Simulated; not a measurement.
```
! title: Simulated STM of 1T-CdF2, 2 layers, AA
! method: plane-wave DFT, PBE-D4, built-in PAW; Tersoff-Hamann images (and 5 further levels or steps)
! program: unnamed code
! settings of one run: cutoff 600 eV, 24×24×1 k-mesh, Fermi-Dirac occupations, smearing width 0.05 eV, surface 1T-CdF2, 2 layers, AA, biases (-0.8, -2, -3, 0.8, 2, 3) V, heights (2.5, 4) Å
! cost: 7 runs, 23 min in all on 4 threads of Intel Xeon 6975P-C (Granite Rapids), shared host (the runs of this entry)
! notes: The program’s warnings: xc potential rough in thin density. Spin-orbit coupling is left out, which matters for the bands of elements this heavy.
! ionisation energy, upper face: 8.79 eV
! filled states, sample bias -2 V, setpoint the mean density at 2.5 Å: corrugation 0.64 Å, highest over F
! filled states, sample bias -2 V, setpoint the mean density at 4 Å: corrugation 0.27 Å, highest over F
! filled states, sample bias -3 V, setpoint the mean density at 2.5 Å: corrugation 0.55 Å, highest over F
! filled states, sample bias -3 V, setpoint the mean density at 4 Å: corrugation 0.22 Å, highest over F
! empty states, sample bias +2 V, setpoint the mean density at 2.5 Å: corrugation 0.084 Å, highest over F
! empty states, sample bias +2 V, setpoint the mean density at 4 Å: corrugation 0.017 Å, highest over F
! empty states, sample bias +3 V, setpoint the mean density at 2.5 Å: corrugation 0.077 Å, highest over F
! empty states, sample bias +3 V, setpoint the mean density at 4 Å: corrugation 0.018 Å, highest over F
CELL_PARAMETERS angstrom
3.53437 0.00000 0.00000
-1.76719 3.06086 0.00000
0.00000 0.00000 23.25082
ATOMIC_POSITIONS crystal
F 0.66667 0.33333 0.36558
Cd 0.00000 0.00000 0.40874
F 0.33333 0.66667 0.45157
F 0.66667 0.33333 0.54843
Cd 0.00000 0.00000 0.59126
F 0.33333 0.66667 0.63442
```

[Logs are printed without paths, hosts, clocks, repeated set-up lines and the standing remarks that a program may print on its own settings, such as how far it seeks lower states.]

[Hosts, paths, dates, database ids (printed as entryN), source tags and the programs' standing remarks are cut or masked in the printed files.]
